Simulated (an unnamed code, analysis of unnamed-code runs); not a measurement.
# Migration in CsLiBr2 (P4/nmm): Li_i hop between interstitial places, charge 0

How high is the barrier when Li changes place in CsLiBr2 (P4/nmm)? The case: Li_i hop between interstitial places, charge 0, in a cell of 64 host atoms with 1 Li put in.

Program: the unnamed code. Level of theory: plane-wave PAW DFT, PBEsol; nudged elastic band between two relaxed defect structures. Results are calculated unless marked as measured.

Report form: the programs' logs are mostly left out.

### Step 1. Set-up

The cell holds 65 atoms: 16 Cs, 17 Li and 32 Br. Cell: a = 14.446 Å, b = 14.446 Å, c = 9.811 Å, α = 90.0°, β = 90.0°, γ = 90.0°. It derives from CsLiBr2 (space group P4/nmm). Nearest the centre at fractional (0.495, 0.380, 0.491): Li65 at 1.73 Å, Br10 at 2.42 Å, Br43 at 2.42 Å, Cs2 at 2.56 Å, Cs35 at 2.78 Å, Br28 at 4.22 Å, Br57 at 4.35 Å, Br12 at 4.35 Å.

The cell's shortest repeat is 9.8 Å.

### Step 2. Relaxation of the start point, charge 0

The ends come first: from an unrelaxed start the top is counted from too high an energy, and the barrier comes out too low. Small random displacements break the symmetry of the ideal sites, so that the defect can distort if it gains by it. The cell holds an odd number of electrons, so the run is spin-polarised with the moment held at 1 μB.

File q0_M1.start/input.yaml:

```yaml
crystal:
  lattice:
    - [10.21487051, 10.21487051, 0.0]
    - [-10.21487051, 10.21487051, 0.0]
    - [0.0, 0.0, 9.8110832]
  atoms:
    - { symbol: Cs, position: [0.125, 0.125, 0.2995137] }
    - { symbol: Cs, position: [0.375, 0.375, 0.2995137] }
    - { symbol: Cs, position: [0.125, 0.375, 0.7004863] }
    - { symbol: Cs, position: [0.375, 0.125, 0.7004863] }
    - { symbol: Li, position: [0.125, 0.375, 0.08388538] }
    - { symbol: Li, position: [0.375, 0.125, 0.08388538] }
    - { symbol: Li, position: [0.125, 0.125, 0.91611462] }
    - { symbol: Li, position: [0.375, 0.375, 0.91611462] }
[... 53 atom lines left out ...]
    - { symbol: Br, position: [0.75, 0.75, 0.0] }
    - { symbol: Br, position: [0.5, 0.75, 0.0] }
    - { symbol: Br, position: [0.75, 0.5, 0.0] }
    - { symbol: Li, position: [0.5, 0.5, 0.5] }
basis:
  ecutwfc: 420
  xc_grid: 2
hamiltonian:
  xc: pbesol
kpoints:
  mp_grid: { grid: [1, 1, 1], shift: [0.25, 0.25, 0.25] }
magnetization:
  spin_polarized: true
  initial_magnetization: 1
  spin_locking: { lock_magnetization: hard }
scf:
  occupations: { method: fixed }
  max_iter: 150
output:
  forces: true
relax:
  f_tol: 0.02
  max_steps: 70
  random_displacement: { amplitude: 0.03, seed: 7530 }
```

The run is started by

```
$ dft run input.yaml --threads 32 --pin off --max-ram 84787MiB --backend cuda --events-out ev --progress --plain --runs-dir out --max-vram 78GiB
```

Wall time 6.1 s (1 × NVIDIA GB200 with 32 threads of Arm Neoverse V2, shared host); peak memory 1.6 GiB.

The steps of the relaxation:

```csv
step,energy less that of the first step (eV),largest force component (eV/Å)
1,0.0000,0.3670
2,-0.2517,0.1417
3,-0.4578,0.1880
4,-0.5595,0.0783
5,-0.5828,0.0265
6,-0.5844,0.0076
```

The atoms that moved most (Å, from the sites as typed, ahead of the random displacement, the mean shift of all atoms taken out):

```csv
atom,dx,dy,dz,length
Br57,-0.001,-0.392,-0.181,0.432
Br43,-0.384,0.002,0.183,0.425
Br10,0.001,0.384,-0.182,0.425
Br28,0.384,0.001,0.182,0.425
Cs20,-0.294,-0.002,0.200,0.355
Cs35,0.293,0.000,0.201,0.355
Cs49,-0.001,0.289,-0.205,0.354
Cs2,0.001,-0.288,-0.203,0.352
```

Neighbours of Li65 at the end:

```csv
atom,distance (Å)
Br57,2.587
Br43,2.596
Br28,2.597
Br10,2.597
Cs49,3.576
Cs35,3.577
Cs20,3.578
Cs2,3.579
```

This step gave:

* free energy: -180496.9020 eV
* total moment: 1 μB
* integral of the absolute spin density: 1.042 μB
* spin contamination: 3.34e-4
* r.m.s. move of the farther half of the atoms: 0.06417 Å
* largest move from the ideal geometry of this structure, a common shift of the far atoms taken out: 0.4315 Å

The relaxation gained 0.584 eV and ended with a largest force component of 0.0076 eV/Å.

### Step 3. Relaxation of the end point, charge 0

The end point is relaxed in the same cell and settings, so that the two energies compare. Atoms more than 3.2 Å from the middle of the hop start where the first relaxation left them, the nearer ones on or close to their ideal places, with small random displacements.

File q0_M1.end/input.yaml:

```yaml
crystal:
  lattice:
    - [10.21487051, 10.21487051, 0.0]
    - [-10.21487051, 10.21487051, 0.0]
    - [0.0, 0.0, 9.8110832]
  atoms:
    - { symbol: Cs, position: [0.12219993, 0.12196248, 0.29921834] }
    - { symbol: Cs, position: [0.375, 0.375, 0.2995137] }
[... 1 atom line left out ...]
    - { symbol: Cs, position: [0.37594278, 0.12676765, 0.69493939] }
[... 3 atom lines left out ...]
    - { symbol: Li, position: [0.37932725, 0.37910654, 0.90499338] }
[... 1 atom line left out ...]
    - { symbol: Br, position: [0.375, 0.375, 0.66383435] }
[... 1 atom line left out ...]
    - { symbol: Br, position: [0.37323852, 0.12039819, 0.33231205] }
[... 15 atom lines left out ...]
    - { symbol: Br, position: [0.39373414, 0.60596433, 0.35475426] }
[... 4 atom lines left out ...]
    - { symbol: Cs, position: [0.62396333, 0.12656166, 0.30518497] }
[... 1 atom line left out ...]
    - { symbol: Cs, position: [0.625, 0.375, 0.7004863] }
[... 1 atom line left out ...]
    - { symbol: Li, position: [0.62053789, 0.37926509, 0.09519887] }
[... 5 atom lines left out ...]
    - { symbol: Br, position: [0.625, 0.375, 0.33616565] }
[... 13 atom lines left out ...]
    - { symbol: Br, position: [0.6056637, 0.60560814, 0.64541826] }
[... 7 atom lines left out ...]
    - { symbol: Li, position: [0.4896, 0.2604, 0.483] }
basis:
  ecutwfc: 420
  xc_grid: 2
hamiltonian:
  xc: pbesol
kpoints:
  mp_grid: { grid: [1, 1, 1], shift: [0.25, 0.25, 0.25] }
magnetization:
  spin_polarized: true
  initial_magnetization: 1
  spin_locking: { lock_magnetization: hard }
scf:
  occupations: { method: fixed }
  max_iter: 150
output:
  forces: true
relax:
  f_tol: 0.02
  max_steps: 70
  random_displacement: { amplitude: 0.01, seed: 7530 }
```

It took 14 s on 1 × NVIDIA GB200 with 32 threads; peak memory 1.6 GiB.

The steps of the relaxation:

```csv
step,energy less that of the first step (eV),largest force component (eV/Å)
1,0.0000,0.4800
2,-0.4323,0.2399
3,-0.6841,0.1695
4,-0.8132,0.0901
5,-0.8461,0.0393
6,-0.8577,0.0619
7,-0.8946,0.1143
8,-0.9344,0.1399
9,-0.9712,0.0131
10,-0.9712,0.0131
11,-0.9746,0.0450
12,-0.9757,0.0348
13,-0.9776,0.0028
14,-0.9776,0.0029
```

The atoms that moved most (Å, from the sites as typed, ahead of the random displacement):

```csv
atom,dx,dy,dz,length
Br28,-0.453,0.027,-0.221,0.505
Br41,-0.449,0.024,-0.225,0.503
Br12,-0.028,0.452,0.217,0.502
Br57,-0.030,0.451,0.215,0.501
Br43,0.001,-0.389,0.181,0.429
Br10,0.385,-0.007,-0.183,0.426
Cs49,0.008,-0.324,0.253,0.412
Cs33,0.317,-0.009,-0.259,0.410
```

Neighbours of Li65 at the end:

```csv
atom,distance (Å)
Br12,2.587
Br41,2.595
Br43,2.597
Br10,2.598
Cs4,3.573
Cs35,3.575
Cs33,3.575
Cs2,3.575
```

Numbers from this step:

* free energy: -180496.9021 eV
* total moment: 1 μB
* integral of the absolute spin density: 1.042 μB
* spin contamination: 3.35e-4
* r.m.s. move of the farther half of the atoms: 0.06481 Å
* largest move from the ideal geometry of this structure, a common shift of the far atoms taken out: 0.4330 Å

The relaxation gained 0.978 eV and ended with a largest force component of 0.0029 eV/Å. The end lies within 1 meV of the start.

### Step 4. Nudged elastic band, charge 0

5 movable images are laid between the ends on a pair-potential path, which keeps atoms from colliding in the first guess. Each image feels the true force across the path and a spring force along it. The highest image is set to climb to the top of the path.

This step: plane-wave PAW DFT, PBEsol; nudged elastic band between two relaxed defect structures.

File q0_M1.neb/input.yaml:

```yaml
crystal:
  lattice:
    - [10.21487051, 10.21487051, 0.0]
    - [-10.21487051, 10.21487051, 0.0]
    - [0.0, 0.0, 9.8110832]
  atoms:
    - { symbol: Cs, position: [0.12238296, 0.12261959, 0.29910826] }
    - { symbol: Cs, position: [0.36101635, 0.36125657, 0.27875113] }
    - { symbol: Cs, position: [0.1271118, 0.37630653, 0.69493145] }
    - { symbol: Cs, position: [0.37612581, 0.12742476, 0.69482931] }
    - { symbol: Li, position: [0.12193102, 0.37431911, 0.07943423] }
    - { symbol: Li, position: [0.37409382, 0.12223694, 0.079331] }
    - { symbol: Li, position: [0.12512809, 0.12532712, 0.91264471] }
    - { symbol: Li, position: [0.37951028, 0.37976365, 0.9048833] }
    - { symbol: Br, position: [0.12642717, 0.12659523, 0.6608429] }
    - { symbol: Br, position: [0.3939083, 0.3941786, 0.64521539] }
    - { symbol: Br, position: [0.12081487, 0.37362468, 0.33228715] }
    - { symbol: Br, position: [0.37342155, 0.1210553, 0.33220198] }
    - { symbol: Br, position: [3.787e-05, 0.00031847, -0.0003765] }
    - { symbol: Br, position: [0.25171218, 0.25194409, -0.01743575] }
    - { symbol: Br, position: [0.00028307, 0.24916969, 9.321e-05] }
    - { symbol: Br, position: [0.24892035, 0.00050994, 0.00024894] }
    - { symbol: Cs, position: [0.12679763, 0.62436599, 0.3050632] }
    - { symbol: Cs, position: [0.37586558, 0.87343832, 0.30497632] }
    - { symbol: Cs, position: [0.12249677, 0.87812138, 0.70071262] }
    - { symbol: Cs, position: [0.36060042, 0.63969196, 0.72082767] }
    - { symbol: Li, position: [0.12479697, 0.87552551, 0.08724428] }
    - { symbol: Li, position: [0.3794681, 0.62095978, 0.0950096] }
    - { symbol: Li, position: [0.12170262, 0.62638689, 0.92066973] }
    - { symbol: Li, position: [0.37401071, 0.87864336, 0.92051396] }
    - { symbol: Br, position: [0.12044326, 0.62706115, 0.66777833] }
    - { symbol: Br, position: [0.37352189, 0.87997123, 0.66774529] }
    - { symbol: Br, position: [0.12611155, 0.87424724, 0.33902667] }
    - { symbol: Br, position: [0.39391717, 0.60662144, 0.35464418] }
    - { symbol: Br, position: [-5.489e-05, 0.50022022, 2.46e-06] }
    - { symbol: Br, position: [0.25128057, 0.74872562, 0.01646652] }
    - { symbol: Br, position: [-0.00012847, 0.75173268, 0.00035543] }
    - { symbol: Br, position: [0.25116741, 0.50057677, 0.00025709] }
    - { symbol: Cs, position: [0.62414636, 0.12721877, 0.30507489] }
    - { symbol: Cs, position: [0.87317978, 0.37628223, 0.30510679] }
    - { symbol: Cs, position: [0.63940013, 0.36107442, 0.72095252] }
    - { symbol: Cs, position: [0.87793446, 0.12291406, 0.7007092] }
    - { symbol: Li, position: [0.62072092, 0.37992221, 0.0950888] }
    - { symbol: Li, position: [0.87524921, 0.12525522, 0.08731271] }
    - { symbol: Li, position: [0.62610676, 0.12214433, 0.92069976] }
    - { symbol: Li, position: [0.87837721, 0.37439759, 0.92064277] }
    - { symbol: Br, position: [0.62689273, 0.12090708, 0.66780153] }
    - { symbol: Br, position: [0.87969147, 0.37392541, 0.66785775] }
    - { symbol: Br, position: [0.60636113, 0.39431875, 0.35474423] }
    - { symbol: Br, position: [0.87404505, 0.12650772, 0.33907791] }
    - { symbol: Br, position: [0.4999478, 0.00024427, -0.00037754] }
    - { symbol: Br, position: [0.74848214, 0.25187993, 0.01672053] }
    - { symbol: Br, position: [0.50034218, 0.25146426, 0.00035589] }
    - { symbol: Br, position: [0.75146586, 0.00046238, 0.00052284] }
    - { symbol: Cs, position: [0.63919134, 0.63960677, 0.27863411] }
    - { symbol: Cs, position: [0.87768785, 0.87809262, 0.29937563] }
    - { symbol: Cs, position: [0.62422056, 0.87358582, 0.69484316] }
    - { symbol: Cs, position: [0.87312401, 0.62463374, 0.69490309] }
    - { symbol: Li, position: [0.62597265, 0.87855835, 0.07922632] }
    - { symbol: Li, position: [0.87811793, 0.62631193, 0.07928216] }
    - { symbol: Li, position: [0.62022261, 0.6206458, 0.9050266] }
    - { symbol: Li, position: [0.87518064, 0.87559662, 0.91277709] }
    - { symbol: Br, position: [0.60584672, 0.60626525, 0.64530819] }
    - { symbol: Br, position: [0.87402671, 0.87445911, 0.66101722] }
    - { symbol: Br, position: [0.62672483, 0.8797953, 0.33212966] }
    - { symbol: Br, position: [0.87936044, 0.62716596, 0.33219052] }
    - { symbol: Br, position: [0.49982455, 0.50010671, -2.709e-05] }
    - { symbol: Br, position: [0.74808434, 0.74867912, -0.01765029] }
    - { symbol: Br, position: [0.49998169, 0.74941052, -4.49e-06] }
    - { symbol: Br, position: [0.74910765, 0.50059773, -0.00010456] }
    - { symbol: Li, position: [0.50021941, 0.50052871, 0.50011083] }
basis:
  ecutwfc: 420
  xc_grid: 2
hamiltonian:
  xc: pbesol
kpoints:
  mp_grid: { grid: [1, 1, 1], shift: [0.25, 0.25, 0.25] }
magnetization:
  spin_polarized: true
  initial_magnetization: 1
  spin_locking: { lock_magnetization: hard }
scf:
  occupations: { method: fixed }
  max_iter: 150
output:
  forces: true
neb:
  images: 5
  f_tol: 0.04
  climbing: true
  initial_path: idpp
  max_iterations: 45
  order_check: false
  final_atoms:
    - { symbol: Cs, position: [0.12691215, 0.12699389, 0.30480175] }
    - { symbol: Cs, position: [0.36074023, 0.39032842, 0.2792816] }
[... 1 atom line left out ...]
    - { symbol: Cs, position: [0.36079834, 0.11200923, 0.72102868] }
[... 3 atom lines left out ...]
    - { symbol: Li, position: [0.3792761, 0.37148405, 0.90500015] }
[... 1 atom line left out ...]
    - { symbol: Br, position: [0.39364445, 0.35700582, 0.6451873] }
[... 1 atom line left out ...]
    - { symbol: Br, position: [0.39411854, 0.14509006, 0.35446141] }
[... 15 atom lines left out ...]
    - { symbol: Br, position: [0.37302838, 0.63063599, 0.33221293] }
[... 4 atom lines left out ...]
    - { symbol: Cs, position: [0.63919941, 0.11181227, 0.27874296] }
[... 1 atom line left out ...]
    - { symbol: Cs, position: [0.63879842, 0.38997758, 0.72079111] }
[... 1 atom line left out ...]
    - { symbol: Li, position: [0.62051407, 0.37149217, 0.09478589] }
[... 5 atom lines left out ...]
    - { symbol: Br, position: [0.60613914, 0.3570893, 0.35457586] }
[... 13 atom lines left out ...]
    - { symbol: Br, position: [0.62643165, 0.63033475, 0.66735817] }
[... 7 atom lines left out ...]
    - { symbol: Li, position: [0.4998379, 0.25072797, 0.49972145] }
```

It took 81 s on 1 × NVIDIA GB200 with 32 threads; peak memory 3.4 GiB; 5.7 min of CPU time.

Images along the path:

```csv
image,path (Å),energy (eV),"Li65: x, y, z (Å)"
0,0.000,0.0000,"-0.003, 10.223, 4.907"
1,1.680,0.1340,"0.431, 10.258, 5.162"
2,3.359,0.2500,"0.614, 9.594, 4.905"
3,5.039,0.4520,"1.608, 8.599, 4.884"
4,5.618,0.3540,"1.974, 8.216, 4.875"
5,6.198,0.0980,"2.303, 7.895, 4.887"
6,6.777,0.0000,"2.545, 7.667, 4.903"
```

Read from the output:

| Quantity | Value |
| --- | --- |
| free energy | -180496.4502 eV |
| total moment | 1 μB |
| integral of the absolute spin density | 1.034 μB |
| spin contamination | 0.001262 |
| barrier forward | 0.4518 eV |
| barrier backward | 0.4519 eV |
| end less start | -1.53e-4 eV |
| hop length | 3.609 Å |

Track of the atom that was set to move:

```csv
image,x (Å),y (Å),z (Å),nearest neighbour,distance (Å)
0,-0.003,10.22,4.907,Br,2.587
1,0.431,10.26,5.162,Br,2.505
2,0.614,9.594,4.905,Br,2.487
3,1.608,8.599,4.884,Br,2.462
4,1.974,8.216,4.875,Br,2.488
5,2.303,7.895,4.887,Br,2.537
6,2.545,7.667,4.903,Br,2.587
```

The band met its tolerance of 0.04 eV/Å after 21 iterations, with image 3 on top (the start counts as 0). Li65, which moves farthest between the ends, has 4 Br at 2.59 Å nearest at the start and 2 Br at 2.46 Å at the top.

### Step 5. Single point at the start point, PBEsol, denser k-mesh

Three single points on a mesh of more k-points (start, top, end) test the sampling. The start is shown; top and end are run alike.

This step: plane-wave PAW DFT, PBEsol; single point of a defect supercell on a structure of the PBEsol path.

File q0_M1.start.mesh/input.yaml:

```yaml
crystal:
  lattice:
    - [10.21487051, 10.21487051, 0.0]
    - [-10.21487051, 10.21487051, 0.0]
    - [0.0, 0.0, 9.8110832]
  atoms:
    - { symbol: Cs, position: [0.12238296, 0.12261959, 0.29910826] }
    - { symbol: Cs, position: [0.36101635, 0.36125657, 0.27875113] }
[... 1 atom line left out ...]
    - { symbol: Cs, position: [0.37612581, 0.12742476, 0.69482931] }
[... 3 atom lines left out ...]
    - { symbol: Li, position: [0.37951028, 0.37976365, 0.9048833] }
[... 1 atom line left out ...]
    - { symbol: Br, position: [0.3939083, 0.3941786, 0.64521539] }
[... 1 atom line left out ...]
    - { symbol: Br, position: [0.37342155, 0.1210553, 0.33220198] }
[... 15 atom lines left out ...]
    - { symbol: Br, position: [0.39391717, 0.60662144, 0.35464418] }
[... 4 atom lines left out ...]
    - { symbol: Cs, position: [0.62414636, 0.12721877, 0.30507489] }
[... 1 atom line left out ...]
    - { symbol: Cs, position: [0.63940013, 0.36107442, 0.72095252] }
[... 1 atom line left out ...]
    - { symbol: Li, position: [0.62072092, 0.37992221, 0.0950888] }
[... 5 atom lines left out ...]
    - { symbol: Br, position: [0.60636113, 0.39431875, 0.35474423] }
[... 13 atom lines left out ...]
    - { symbol: Br, position: [0.60584672, 0.60626525, 0.64530819] }
[... 7 atom lines left out ...]
    - { symbol: Li, position: [0.50021941, 0.50052871, 0.50011083] }
basis:
  ecutwfc: 420
  xc_grid: 2
hamiltonian:
  xc: pbesol
kpoints:
  mp_grid: { grid: [2, 2, 2], shift: [0.5, 0.5, 0.5] }
magnetization:
  spin_polarized: true
  initial_magnetization: 1
  spin_locking: { lock_magnetization: hard }
scf:
  occupations: { method: fixed }
  max_iter: 150
output:
  forces: true
  eigenvalues: true
checkpoint:
  write: "../q0_M1.start.mesh.run"
  compress: false
  write_wavefunctions: false
  write_every: 100000
```

The job ended after 3.3 s (1 × NVIDIA GB200 with 32 threads; peak memory 1.6 GiB; 16 s of CPU time).

Read from the output:

```yaml
free_energy: -180496.9009 eV
total_moment: 1 μB
integral_of_the_absolute_spin_density: 1.029 μB
spin_contamination: 3.24e-4
```

### Step 6. Barrier from single points, PBEsol, denser k-mesh

Analysis of the runs above: barrier from PBEsol single points on the PBEsol path.

It gives:

| Item | Value |
| --- | --- |
| barrier forward | 0.4540 eV |
| barrier backward | 0.4541 eV |
| end less start | -1.26e-4 eV |

This gives 0.454 eV against the band's 0.452 eV (backward 0.454 against 0.452 eV). This mesh holds only the band's own point and its sign variants, so it tests the average over those and no finer sampling.

### Step 7. Single point at the start point, LDA

Three single points with LDA show how much the barrier depends on that choice; lattice and path are kept. The start is shown; top and end are run alike.

This step: plane-wave PAW DFT, LDA; single point of a defect supercell on a structure of the PBEsol path.

q0_M1.start.lda/input.yaml, as its differences from q0_M1.start.mesh/input.yaml of step 5:

```diff
@@ -34,5 +34,5 @@
 hamiltonian:
-  xc: pbesol
+  xc: lda
 kpoints:
-  mp_grid: { grid: [2, 2, 2], shift: [0.5, 0.5, 0.5] }
+  mp_grid: { grid: [1, 1, 1], shift: [0.25, 0.25, 0.25] }
 magnetization:
@@ -48,3 +48,3 @@
 checkpoint:
-  write: "../q0_M1.start.mesh.run"
+  write: "../q0_M1.start.lda.run"
   compress: false
```

Elapsed: 2.3 s, on 1 × NVIDIA GB200 with 32 threads; peak memory 1.5 GiB.

Read from the output:

```
free energy                           : -177816.7603 eV
total moment                          : 1 μB
integral of the absolute spin density : 1.016 μB
spin contamination                    : 1.17e-4
```

### Step 8. Barrier from single points, LDA

Analysis of the runs above: barrier from LDA single points on the PBEsol path.

It gives:

```yaml
barrier_forward: 0.5806 eV
barrier_backward: 0.5801 eV
end_less_start: 5.37e-4 eV
```

This gives 0.581 eV against the band's 0.452 eV.

[end of part 1 of 2]

[Logs are printed without paths, hosts, clocks, repeated set-up lines and the standing remarks that a program may print on its own settings, such as how far it seeks lower states.]

[Hosts, paths, dates, database ids (printed as entryN), source tags and the programs' standing remarks are cut or masked in the printed files.]
